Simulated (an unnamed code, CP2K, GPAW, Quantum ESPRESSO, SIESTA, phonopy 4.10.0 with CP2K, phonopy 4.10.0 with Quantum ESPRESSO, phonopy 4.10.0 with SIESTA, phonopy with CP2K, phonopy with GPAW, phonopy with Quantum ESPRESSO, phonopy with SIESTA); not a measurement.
## PbC (F-43m): zone-centre modes from displaced atoms

Is this structure of PbC (F-43m) stable at the zone centre, and do the programs agree?

Calculated with Quantum ESPRESSO 7.5; DFT LDA, scalar-relativistic, plane waves, JTH PAW pseudopotentials (first level).

Most raw output is cut from this account.

The structure was built from a prototype and need not be the compound's stable phase.

### Step 1. The structure

It takes space group F-43m (No. 216, cubic). Conventional cell: a = 4.939 Å, b = 4.939 Å, c = 4.939 Å, α = 90.00°, β = 90.00°, γ = 90.00°. Nearest to Pb lie 4 C at 2.14 Å. Nearest to C lie 4 Pb at 2.14 Å. Farther neighbours are not listed.

As a file:

```cif
data_structure
_symmetry_space_group_name_H-M 'P 1'
_symmetry_Int_Tables_number 1
_cell_length_a 3.4922
_cell_length_b 3.4922
_cell_length_c 3.4922
_cell_angle_alpha 60.000
_cell_angle_beta 60.000
_cell_angle_gamma 60.000
_cell_volume 30.11
loop_
_atom_site_label
_atom_site_type_symbol
_atom_site_fract_x
_atom_site_fract_y
_atom_site_fract_z
_atom_site_occupancy
Pb1 Pb 0.00000 0.00000 0.00000 1
C2 C 0.25000 0.25000 0.25000 1
```

### Step 2. A first look

A cheap run with smearing and empty bands tells whether the crystal has a gap, which sets the smearing width and the k meshes later on.

This step: DFT LDA, scalar-relativistic, plane waves, PAW; PAW set soft_1 (unnamed code).

Contents of input.yaml:

```yaml
crystal:
  lattice:
    - [0.0, 2.46933, 2.46933]
    - [2.46933, 0.0, 2.46933]
    - [2.46933, 2.46933, 0.0]
  atoms:
    - { symbol: Pb, position: [0.0, 0.0, 0.0] }
    - { symbol: C, position: [0.25, 0.25, 0.25] }
kpoints:
  mp_grid: { grid: [6, 6, 6] }
hamiltonian:
  xc: lda
  pseudopotentials: { kind: paw, paw: { folder: soft_1 }, xc_functional: pbe }
scf:
  occupations: { method: gaussian, width: 0.1 }
output:
  forces: true
  stress: true
  eigenvalues: true
```

Launch:

```bash
$ dft run input.yaml --threads 4 --pin off --max-ram 9216MiB --backend cpu --events-out ev --progress --plain --runs-dir out
```

Run time: 0.4 s. Hardware: 4 threads of Arm Neoverse V2, shared host; peak memory 0.26 GiB; 0.95 s of CPU time.

Numbers from this step:

* pressure: 26.84 GPa
* volume per atom: 15.06 Å³
* gap on the k-mesh: 0 eV

No gap opens on this mesh, so smearing is kept; the start stands at 27 GPa.

### Step 3. The level's own cell, Quantum ESPRESSO LDA

A level has its own equilibrium cell, which is sought here; levels that aren't relaxed below take the first one's cell. Plane waves with JTH PAW potentials: the basis doesn't move with the atoms and converges with the cutoff.

This step: DFT LDA, scalar-relativistic, plane waves, JTH PAW pseudopotentials (Quantum ESPRESSO 7.5).

Contents of relax.py:

```python
import os
import numpy as np
from ase.io import read, write
from ase.calculators.espresso import Espresso, EspressoProfile
from ase.constraints import FixSymmetry
from ase.optimize import BFGS
from ase.filters import FrechetCellFilter

def calculator(label):
    return Espresso(profile=EspressoProfile(command='mpirun -n 4 pw.x -nk 4', pseudo_dir=os.path.abspath('pseudo')), directory=label,
                    pseudopotentials={'Pb': 'Pb.upf', 'C': 'C.upf'}, kpts=(14, 14, 14),
                    input_data=dict(ecutwfc=68.0, ecutrho=340.0, occupations='smearing', smearing='fd', degauss=0.00735, conv_thr=1e-10,
                                    mixing_beta=0.7, electron_maxstep=200, tprnfor=True, tstress=True, disk_io='none'))

atoms = read('POSCAR')
atoms.set_constraint(FixSymmetry(atoms, symprec=1e-3))
atoms.calc = calculator('relax')
opt = BFGS(FrechetCellFilter(atoms), trajectory='relax.traj')
if not opt.run(fmax=0.002, steps=80):
    raise RuntimeError('relaxation not converged')
print('cell', atoms.cell.cellpar().round(4), 'volume per atom', round(atoms.get_volume() / len(atoms), 4))
```

Contents of POSCAR:

```
Pb C 
 1.0000000000000000
     0.0000000000000000    2.4693299999999998    2.4693299999999998
     2.4693299999999998    0.0000000000000000    2.4693299999999998
     2.4693299999999998    2.4693299999999998    0.0000000000000000
 Pb  C  
   1   1
Direct
  0.0000000000000000  0.0000000000000000 -0.0000000000000000
  0.2500000000000000  0.2500000000000000  0.2500000000000000
```

Launch:

```bash
$ python relax.py
```

The steps of the relaxation:

| step | energy less that of the first step (eV) | volume (Å³) |
| --- | --- | --- |
| 1 | 0.0000 | 30.11 |
| 2 | -0.2237 | 31.79 |
| 3 | -0.3952 | 34.91 |
| 4 | -0.4017 | 35.61 |
| 5 | -0.4019 | 35.73 |

| conventional cell, symmetrised | before | after | change |
| --- | --- | --- | --- |
| a (Å) | 4.939 | 5.228 | +5.9 % |
| b (Å) | 4.939 | 5.228 | +5.9 % |
| c (Å) | 4.939 | 5.228 | +5.9 % |
| volume (Å³/atom) | 15.06 | 17.86 | +18.6 % |

The relaxed structure:

```cif
data_structure
_symmetry_space_group_name_H-M 'P 1'
_symmetry_Int_Tables_number 1
_cell_length_a 3.6970
_cell_length_b 3.6970
_cell_length_c 3.6970
_cell_angle_alpha 60.000
_cell_angle_beta 60.000
_cell_angle_gamma 60.000
_cell_volume 35.73
loop_
_atom_site_label
_atom_site_type_symbol
_atom_site_fract_x
_atom_site_fract_y
_atom_site_fract_z
_atom_site_occupancy
Pb1 Pb 0.00000 0.00000 0.00000 1
C2 C 0.25000 0.25000 0.25000 1
```

Numbers from this step:

```
volume per atom : 17.86 Å³
```

The cutoff is raised for this step, since the stress converges more slowly than the forces and a low one would shrink the cell.

### Step 4. Displaced cells, Quantum ESPRESSO LDA (own cell)

At the zone centre all cells move alike, so single atoms of the unit cell are moved, by 0.02 Å along the few directions that symmetry leaves unlike.

Contents of forces.py:

```python
import os
import numpy as np
from ase.io import read, write
from ase.calculators.espresso import Espresso, EspressoProfile
from glob import glob

def calculator(label):
    return Espresso(profile=EspressoProfile(command='mpirun -n 4 pw.x -nk 4', pseudo_dir=os.path.abspath('pseudo')), directory=label,
                    pseudopotentials={'Pb': 'Pb.upf', 'C': 'C.upf'}, kpts=(14, 14, 14),
                    input_data=dict(ecutwfc=50.0, ecutrho=250.0, occupations='smearing', smearing='fd', degauss=0.00735, conv_thr=1e-10,
                                    mixing_beta=0.7, electron_maxstep=200, tprnfor=True, tstress=False, disk_io='none'))

forces = []
for name in sorted(glob('POSCAR-*')):
    atoms = read(name, format='vasp')
    atoms.calc = calculator(name.replace('POSCAR', 'disp'))
    forces.append(atoms.get_forces())
    print(name, 'energy', round(atoms.get_potential_energy(), 6), 'eV  largest force', round(float(abs(forces[-1]).max()), 5), 'eV/A', flush=True)
np.save('forces.npy', np.array(forces))
```

Contents of POSCAR:

```
Pb C 
 1.0000000000000000
     0.0000000000000000    2.6141411000000008    2.6141410999999999
     2.6141410999999999    0.0000000000000000    2.6141411000000003
     2.6141410999999999    2.6141411000000008    0.0000000000000000
 Pb  C  
   1   1
Direct
  0.0000000000000000  0.0000000000000000  0.0000000000000000
  0.2500000000000000  0.2500000000000000  0.2499999999999999
```

Contents of displace.py:

```python
import phonopy
from phonopy.interface.calculator import read_crystal_structure, write_supercells_with_displacements

cell, info = read_crystal_structure('POSCAR', interface_mode='vasp')
ph = phonopy.Phonopy(cell, supercell_matrix=[1, 1, 1], primitive_matrix='P')
ph.generate_displacements(distance=0.02)
write_supercells_with_displacements('vasp', ph.supercell, ph.supercells_with_displacements)
ph.save('phonopy_disp.yaml')
print(len(ph.supercells_with_displacements), 'displaced supercells of', len(ph.supercell), 'atoms')
```

Launch:

```bash
$ python displace.py
$ python forces.py
```

The largest force component is 0.14 eV/Å. The forces are taken at 50 Ry, well under the cutoff of the relaxation, so they carry a larger basis error.

### Step 5. From forces to phonons, Quantum ESPRESSO LDA (own cell)

Forces over shifts give the constants, symmetry fills in the rest, and the drift of the forces is removed so that the acoustic modes vanish at Γ.

Contents of phonons.py:

```python
import numpy as np
import phonopy

ph = phonopy.load('phonopy_disp.yaml', produce_fc=False, is_nac=False)
f = np.load('forces.npy')
ph.forces = f - f.mean(axis=1, keepdims=True)
ph.produce_force_constants()
ph.symmetrize_force_constants()
ph.run_qpoints([[0, 0, 0]])
print('THz', np.round(ph.qpoints.frequencies[0], 3))
ph.set_irreps([0, 0, 0], degeneracy_tolerance=0.05)
ph.show_irreps()
```

Launch:

```bash
$ python phonons.py
```

Numbers from this step:

* highest optical zone-centre mode (no LO-TO term): 479.2 cm⁻¹
* lowest optical zone-centre mode: 479.2 cm⁻¹

No LO-TO term; unit eigenvectors of the mass-weighted matrix. The modes at Γ (shares of kinetic energy by element, %):

| mode | frequency (cm⁻¹) | symmetry | Pb % | C % |
| --- | --- | --- | --- | --- |
| 1 | 0.0 | T2 | 95 | 5 |
| 2 | 0.0 | T2 | 95 | 5 |
| 3 | 0.0 | T2 | 95 | 5 |
| 4 | 479.2 | T2 | 5 | 95 |
| 5 | 479.2 | T2 | 5 | 95 |
| 6 | 479.2 | T2 | 5 | 95 |

Displacements in mode 6 (479.2 cm⁻¹), the largest set to 1:
```
Pb1  0.00 -0.06  0.00
C2   0.00  1.00  0.00
```

The lowest optical mode at Γ lies at 479 cm⁻¹.

### Step 6. Relaxing the cell, SIESTA LDA SZP

A level has its own equilibrium cell, which is sought here; levels that aren't relaxed below take the first one's cell. Strictly confined atomic orbitals (SZP) keep the basis small; forces then carry an error of the basis and a ripple from the real-space grid.

This step: DFT LDA, numerical atomic orbitals (SZP), PseudoDojo norm-conserving pseudopotentials converted to PSML (SIESTA 5.4.2).

Contents of relax.py:

```python
import os
import numpy as np
from ase.io import read, write
from ase.units import Rydberg
from ase.calculators.siesta import Siesta
from ase.calculators.siesta.parameters import Species
from ase.constraints import FixSymmetry
from ase.optimize import BFGS
from ase.filters import FrechetCellFilter

def calculator(label):
    return Siesta(label='siesta', directory=label, command='mpirun -n 4 siesta < PREFIX.fdf > PREFIX.out', xc='PW92', basis_set='SZP',
                  energy_shift=0.002 * Rydberg, mesh_cutoff=800 * Rydberg, spin='non-polarized', pseudo_path=os.path.abspath('pseudo'), symlink_pseudos=True,
                  species=[Species(symbol=e, basis_set='SZP', pseudopotential=e + '.psml') for e in ['Pb', 'C']],
                  fdf_arguments={'kgrid.MonkhorstPack': ['14 0 0 0.0', '0 14 0 0.0', '0 0 14 0.0'], 'SCF.DM.Tolerance': 1e-6, 'MaxSCFIterations': 200, 'SCF.MustConverge': True,
                                 'ElectronicTemperature': '0.1 eV', 'SCF.Mixer.Weight': 0.2, 'SCF.Mixer.History': 8, 'Diag.ParallelOverK': True,
                                 'Grid.CellSampling': ['0.5 0.5 0.0', '0.5 0.0 0.5', '0.0 0.5 0.5']})

atoms = read('POSCAR')
atoms.set_constraint(FixSymmetry(atoms, symprec=1e-3))
atoms.calc = calculator('relax')
opt = BFGS(FrechetCellFilter(atoms), trajectory='relax.traj')
if not opt.run(fmax=0.002, steps=80):
    raise RuntimeError('relaxation not converged')
print('cell', atoms.cell.cellpar().round(4), 'volume per atom', round(atoms.get_volume() / len(atoms), 4))
```

POSCAR is that of step 4.

Launch:

```bash
$ python relax.py
```

Relaxation path:

| step | energy less that of the first step (eV) | largest force (eV/Å) | volume (Å³) |
| --- | --- | --- | --- |
| 1 | 0.0000 | 0.0003 | 35.73 |
| 2 | -0.0036 | 0.0000 | 35.97 |
| 3 | -0.0083 | 0.0004 | 36.70 |
| 4 | -0.0083 | 0.0004 | 36.72 |

| conventional cell, symmetrised | before | after | change |
| --- | --- | --- | --- |
| a (Å) | 5.228 | 5.276 | +0.9 % |
| b (Å) | 5.228 | 5.276 | +0.9 % |
| c (Å) | 5.228 | 5.276 | +0.9 % |
| volume (Å³/atom) | 17.86 | 18.36 | +2.8 % |

Final coordinates:

```
Pb C
1.0
     0.00000    2.63820    2.63820
     2.63820    0.00000    2.63820
     2.63820    2.63820    0.00000
Pb C
1 1
Cartesian
  0.0000 0.0000 0.0000
  1.3191 1.3191 1.3191
```

Worked out from the results:

- volume per atom: 18.36 Å³

Its volume is 2.8 % above that of the first level.

### Step 7. Displaced cells, SIESTA LDA SZP (own cell)

Contents of forces.py:

```python
import os
import numpy as np
from ase.io import read, write
from ase.units import Rydberg
from ase.calculators.siesta import Siesta
from ase.calculators.siesta.parameters import Species
from glob import glob

def calculator(label):
    return Siesta(label='siesta', directory=label, command='mpirun -n 4 siesta < PREFIX.fdf > PREFIX.out', xc='PW92', basis_set='SZP',
                  energy_shift=0.002 * Rydberg, mesh_cutoff=800 * Rydberg, spin='non-polarized', pseudo_path=os.path.abspath('pseudo'), symlink_pseudos=True,
                  species=[Species(symbol=e, basis_set='SZP', pseudopotential=e + '.psml') for e in ['Pb', 'C']],
                  fdf_arguments={'kgrid.MonkhorstPack': ['14 0 0 0.0', '0 14 0 0.0', '0 0 14 0.0'], 'SCF.DM.Tolerance': 1e-6, 'MaxSCFIterations': 200, 'SCF.MustConverge': True,
                                 'ElectronicTemperature': '0.1 eV', 'SCF.Mixer.Weight': 0.2, 'SCF.Mixer.History': 8, 'Diag.ParallelOverK': True,
                                 'Grid.CellSampling': ['0.5 0.5 0.0', '0.5 0.0 0.5', '0.0 0.5 0.5']})

forces = []
for name in sorted(glob('POSCAR-*')):
    atoms = read(name, format='vasp')
    atoms.calc = calculator(name.replace('POSCAR', 'disp'))
    forces.append(atoms.get_forces())
    print(name, 'energy', round(atoms.get_potential_energy(), 6), 'eV  largest force', round(float(abs(forces[-1]).max()), 5), 'eV/A', flush=True)
np.save('forces.npy', np.array(forces))
```

Contents of POSCAR:

```
Pb C 
 1.0000000000000000
     0.0000000000000000    2.6381996999999999    2.6381996999999999
     2.6381996999999999    0.0000000000000000    2.6381996999999999
     2.6381996999999999    2.6381996999999999    0.0000000000000000
 Pb  C  
   1   1
Direct
  0.0000000000000000  0.0000000000000000 -0.0000000000000000
  0.2500000000000000  0.2500000000000000  0.2500000000000000
```

displace.py is that of step 4.

Launch:

```bash
$ python displace.py
$ python forces.py
```

Numbers from this step:

| Quantity | Value |
| --- | --- |
| net force left over, by displaced cell | 1.50e-4, 2.00e-4 eV/Å |

The largest force component is 0.15 eV/Å.

### Step 8. From forces to phonons, SIESTA LDA SZP (own cell)

phonons.py is that of step 5.

Launch:

```bash
$ python phonons.py
```

Numbers from this step:

| Quantity | Value |
| --- | --- |
| highest optical zone-centre mode (no LO-TO term) | 506.6 cm⁻¹ |
| lowest optical zone-centre mode | 506.6 cm⁻¹ |

No LO-TO term; unit eigenvectors of the mass-weighted matrix. The modes at Γ (shares of kinetic energy by element, %):

| mode | frequency (cm⁻¹) | symmetry | Pb % | C % |
| --- | --- | --- | --- | --- |
| 1 | 0.0 | T2 | 95 | 5 |
| 2 | 0.0 | T2 | 95 | 5 |
| 3 | 0.0 | T2 | 95 | 5 |
| 4 | 506.6 | T2 | 5 | 95 |
| 5 | 506.6 | T2 | 5 | 95 |
| 6 | 506.6 | T2 | 5 | 95 |

The highest optical mode goes from 479 cm⁻¹ in the first level to 507 cm⁻¹, in a cell 2.8 % larger.

### Step 9. Side by side: Quantum ESPRESSO LDA JTH PAW 50 (own cell) and SIESTA LDA SZP (own cell)

Both runs label their modes, so like is set beside like.

Numbers from this step:

* root-mean-square difference: 27.35 cm⁻¹
* largest difference: 27.35 cm⁻¹

Optical modes, paired by symmetry label. Frequencies side by side, by row:

| q (reciprocal lattice) | mode | Quantum ESPRESSO LDA JTH PAW 50 (own cell) (cm⁻¹) | SIESTA LDA SZP (own cell) (cm⁻¹) |
| --- | --- | --- | --- |
| 0 0 0 | 4 | 479.2 | 506.6 |
| 0 0 0 | 5 | 479.2 | 506.6 |
| 0 0 0 | 6 | 479.2 | 506.6 |

The largest difference on the solved modes is 27.4 cm⁻¹, 5.7 % of the first level's highest frequency, on a mode that goes from 479 to 507 cm⁻¹.

### Step 10. The level's own cell, CP2K LDA DZVP-MOLOPT-SR-GTH

A level has its own equilibrium cell, which is sought here; levels that aren't relaxed below take the first one's cell. Gaussian orbitals (DZVP-MOLOPT-SR-GTH) carry the states and a plane-wave grid the density; both limit the forces.

This step: DFT LDA, Gaussian and plane waves, DZVP-MOLOPT-SR-GTH basis, GTH pseudopotentials (CP2K 2026.2).

Contents of relax.py:

```python
import os
import numpy as np
from ase.io import read, write
from ase.units import Rydberg
from ase.calculators.cp2k import CP2K
from ase.constraints import FixSymmetry
from ase.optimize import BFGS
from ase.filters import FrechetCellFilter

INP = '''&FORCE_EVAL
 &DFT
  &XC
   &XC_FUNCTIONAL PADE
   &END
  &END
  &MGRID
   REL_CUTOFF 60
  &END
  &QS
   EPS_DEFAULT 1E-12
  &END
  &KPOINTS
   SCHEME MONKHORST-PACK 14 14 14
   GAMMA_CENTERED T
  &END
  &SCF
   EPS_SCF 2E-8
   SCF_GUESS ATOMIC
   ADDED_MOS 8
   &DIAGONALIZATION
   &END
   &MIXING
    METHOD BROYDEN_MIXING
    ALPHA 0.2
    NBUFFER 10
   &END
   &SMEAR
    METHOD FERMI_DIRAC
    ELECTRONIC_TEMPERATURE 1160
   &END
  &END
 &END
&END'''

def calculator(label):
    return CP2K(command='mpirun -n 4 cp2k.psmp -s', label=label, xc=None, basis_set='DZVP-MOLOPT-SR-GTH', basis_set_file='BASIS_MOLOPT',
                potential_file='GTH_POTENTIALS', pseudo_potential='GTH-PADE', cutoff=800 * Rydberg, max_scf=200,
                stress_tensor=True, print_level='MEDIUM', inp=INP)

atoms = read('POSCAR')
atoms.set_constraint(FixSymmetry(atoms, symprec=1e-3))
atoms.calc = calculator('relax')
opt = BFGS(FrechetCellFilter(atoms), trajectory='relax.traj')
if not opt.run(fmax=0.002, steps=80):
    raise RuntimeError('relaxation not converged')
print('cell', atoms.cell.cellpar().round(4), 'volume per atom', round(atoms.get_volume() / len(atoms), 4))
```

Contents of POSCAR:

```
Pb C 
 1.0000000000000000
     0.0000000000000000    2.6141411000000008    2.6141410999999999
     2.6141410999999999    0.0000000000000000    2.6141411000000003
     2.6141410999999999    2.6141411000000008    0.0000000000000000
 Pb  C  
   1   1
Direct
  0.0000000000000000  0.0000000000000000  0.0000000000000000
  0.2500000000000000  0.2500000000000000  0.2499999999999999
```

Launch:

```bash
$ python relax.py
```

The steps of the relaxation:

| step | energy less that of the first step (eV) | volume (Å³) |
| --- | --- | --- |
| 1 | 0.0000 | 35.73 |
| 2 | -0.0126 | 35.29 |
| 3 | -0.0301 | 33.84 |
| 4 | -0.0302 | 33.95 |
| 5 | -0.0302 | 33.95 |

| conventional cell, symmetrised | before | after | change |
| --- | --- | --- | --- |
| a (Å) | 5.228 | 5.140 | -1.7 % |
| b (Å) | 5.228 | 5.140 | -1.7 % |
| c (Å) | 5.228 | 5.140 | -1.7 % |
| volume (Å³/atom) | 17.86 | 16.97 | -5.0 % |

Final coordinates:

```
CELL_PARAMETERS angstrom
0.00000 2.56990 2.56990
2.56990 0.00000 2.56990
2.56990 2.56990 0.00000
ATOMIC_POSITIONS crystal
Pb 0.00000 0.00000 0.00000
C 0.25000 0.25000 0.25000
```

Numbers from this step:

```yaml
volume_per_atom: 16.97 Å³
```

Its volume is 5.0 % below that of the first level, more than one functional should allow: the basis or the potentials of one of the two are at fault.

### Step 11. Displaced cells, CP2K LDA DZVP-MOLOPT-SR-GTH (own cell)

Contents of forces.py:

```python
import os
import numpy as np
from ase.io import read, write
from ase.units import Rydberg
from ase.calculators.cp2k import CP2K
from glob import glob

INP = '''&FORCE_EVAL
 &DFT
  &XC
   &XC_FUNCTIONAL PADE
   &END
  &END
  &MGRID
   REL_CUTOFF 60
  &END
  &QS
   EPS_DEFAULT 1E-12
  &END
  &KPOINTS
   SCHEME MONKHORST-PACK 14 14 14
   GAMMA_CENTERED T
  &END
  &SCF
   EPS_SCF 2E-8
   SCF_GUESS ATOMIC
   ADDED_MOS 8
   &DIAGONALIZATION
   &END
   &MIXING
    METHOD BROYDEN_MIXING
    ALPHA 0.2
    NBUFFER 10
   &END
   &SMEAR
    METHOD FERMI_DIRAC
    ELECTRONIC_TEMPERATURE 1160
   &END
  &END
 &END
&END'''

def calculator(label):
    return CP2K(command='mpirun -n 4 cp2k.psmp -s', label=label, xc=None, basis_set='DZVP-MOLOPT-SR-GTH', basis_set_file='BASIS_MOLOPT',
                potential_file='GTH_POTENTIALS', pseudo_potential='GTH-PADE', cutoff=800 * Rydberg, max_scf=200,
                stress_tensor=False, print_level='MEDIUM', inp=INP)

forces = []
for name in sorted(glob('POSCAR-*')):
    atoms = read(name, format='vasp')
    atoms.calc = calculator(name.replace('POSCAR', 'disp'))
    forces.append(atoms.get_forces())
    print(name, 'energy', round(atoms.get_potential_energy(), 6), 'eV  largest force', round(float(abs(forces[-1]).max()), 5), 'eV/A', flush=True)
    atoms.calc.close()
np.save('forces.npy', np.array(forces))
```

Contents of POSCAR:

```
Pb C 
 1.0000000000000000
     0.0000000000000000    2.5699023000000003    2.5699023000000003
     2.5699022999999999    0.0000000000000000    2.5699022999999999
     2.5699022999999999    2.5699023000000003    0.0000000000000000
 Pb  C  
   1   1
Direct
  0.0000000000000000  0.0000000000000000 -0.0000000000000000
  0.2500000000000000  0.2500000000000000  0.2500000000000000
```

displace.py is that of step 7.

Launch:

```bash
$ python displace.py
$ python forces.py
```

Worked out from the results:

| Item | Value |
| --- | --- |
| net force left over, by displaced cell | 0, 1.20e-4 eV/Å |

The largest force component is 0.16 eV/Å.

### Step 12. From forces to phonons, CP2K LDA DZVP-MOLOPT-SR-GTH (own cell)

phonons.py is that of step 8.

Launch:

```bash
$ python phonons.py
```

Worked out from the results:

```
highest optical zone-centre mode (no LO-TO term) : 522.4 cm⁻¹
lowest optical zone-centre mode                  : 522.4 cm⁻¹
```

No LO-TO term; unit eigenvectors of the mass-weighted matrix. Modes at Γ, with each element's share of the kinetic energy:

| mode | frequency (cm⁻¹) | symmetry | Pb % | C % |
| --- | --- | --- | --- | --- |
| 1 | 0.0 | T2 | 95 | 5 |
| 2 | 0.0 | T2 | 95 | 5 |
| 3 | 0.0 | T2 | 95 | 5 |
| 4 | 522.4 | T2 | 5 | 95 |
| 5 | 522.4 | T2 | 5 | 95 |
| 6 | 522.4 | T2 | 5 | 95 |

The highest optical mode goes from 479 cm⁻¹ in the first level to 522 cm⁻¹, in a cell 5.0 % smaller, which alone would push it that way.

(Continued in part 2 of 2.)

[Host names and launcher messages were left out of these logs when they were recorded.]

[Logs are printed without paths, hosts, clocks, repeated set-up lines and the standing remarks that a program may print on its own settings, such as how far it seeks lower states.]

[Hosts, paths, dates, database ids (printed as entryN), source tags and the programs' standing remarks are cut or masked in the printed files.]
